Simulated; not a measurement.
Computed results, one entry a study.

```
Simulated STM of Ag(210)
1.0
     4.09000    0.00000    0.00000
    -2.04500    4.57276    0.00000
     0.00000    0.00000   25.23097
Ag
10
Direct
  0.10000 0.20000 0.33689
  0.80000 0.60000 0.37313
  0.50000 0.00000 0.40938
  0.20027 0.39995 0.44733
  0.89851 0.79612 0.48558
  0.59496 0.18910 0.52223
  0.29289 0.58475 0.55948
  0.99530 0.98886 0.59940
  0.69185 0.38189 0.63527
  0.38881 0.77618 0.66755
# method: plane-wave DFT, PBE, built-in PAW; Tersoff-Hamann images (and 3 further levels or steps)
# program: unnamed code
# settings of one run: cutoff 420 eV, 16×14×1 k-mesh, Fermi-Dirac occupations, smearing width 0.05 eV, surface Ag(210), biases (-0.3, -1, -2, 0.3, 1, 2) V, heights (3, 4.5) Å
# cost: 6 runs, 19 min in all on 4 threads of Arm Neoverse V2, shared host (the runs of this entry)
# notes: The program’s warnings: xc potential rough in thin density. The in-plane cell was held at the value typed in, not relaxed. Spin-orbit coupling is left out, which matters for the bands of elements this heavy.
# work function: 4.20 eV
# filled states, sample bias -0.3 V, setpoint the mean density at 3 Å: corrugation 0.57 Å, highest over Ag
# filled states, sample bias -0.3 V, setpoint the mean density at 4.5 Å: corrugation 0.28 Å, highest over Ag
# filled states, sample bias -1 V, setpoint the mean density at 3 Å: corrugation 0.49 Å, highest over Ag
# filled states, sample bias -1 V, setpoint the mean density at 4.5 Å: corrugation 0.21 Å, highest over Ag
# filled states, sample bias -2 V, setpoint the mean density at 3 Å: corrugation 0.48 Å, highest over Ag
# filled states, sample bias -2 V, setpoint the mean density at 4.5 Å: corrugation 0.21 Å, highest over Ag
# empty states, sample bias +0.3 V, setpoint the mean density at 3 Å: corrugation 0.60 Å, highest over Ag
# empty states, sample bias +0.3 V, setpoint the mean density at 4.5 Å: corrugation 0.32 Å, highest over Ag
# empty states, sample bias +1 V, setpoint the mean density at 3 Å: corrugation 0.42 Å, highest over Ag
# empty states, sample bias +1 V, setpoint the mean density at 4.5 Å: corrugation 0.20 Å, highest over Ag
# empty states, sample bias +2 V, setpoint the mean density at 3 Å: corrugation 0.57 Å, highest over Ag
# empty states, sample bias +2 V, setpoint the mean density at 4.5 Å: corrugation 0.23 Å, highest over Ag
```

[Logs are printed without paths, hosts, clocks, repeated set-up lines and the standing remarks that a program may print on its own settings, such as how far it seeks lower states.]

[Hosts, paths, dates, database ids (printed as entryN), source tags and the programs' standing remarks are cut or masked in the printed files.]
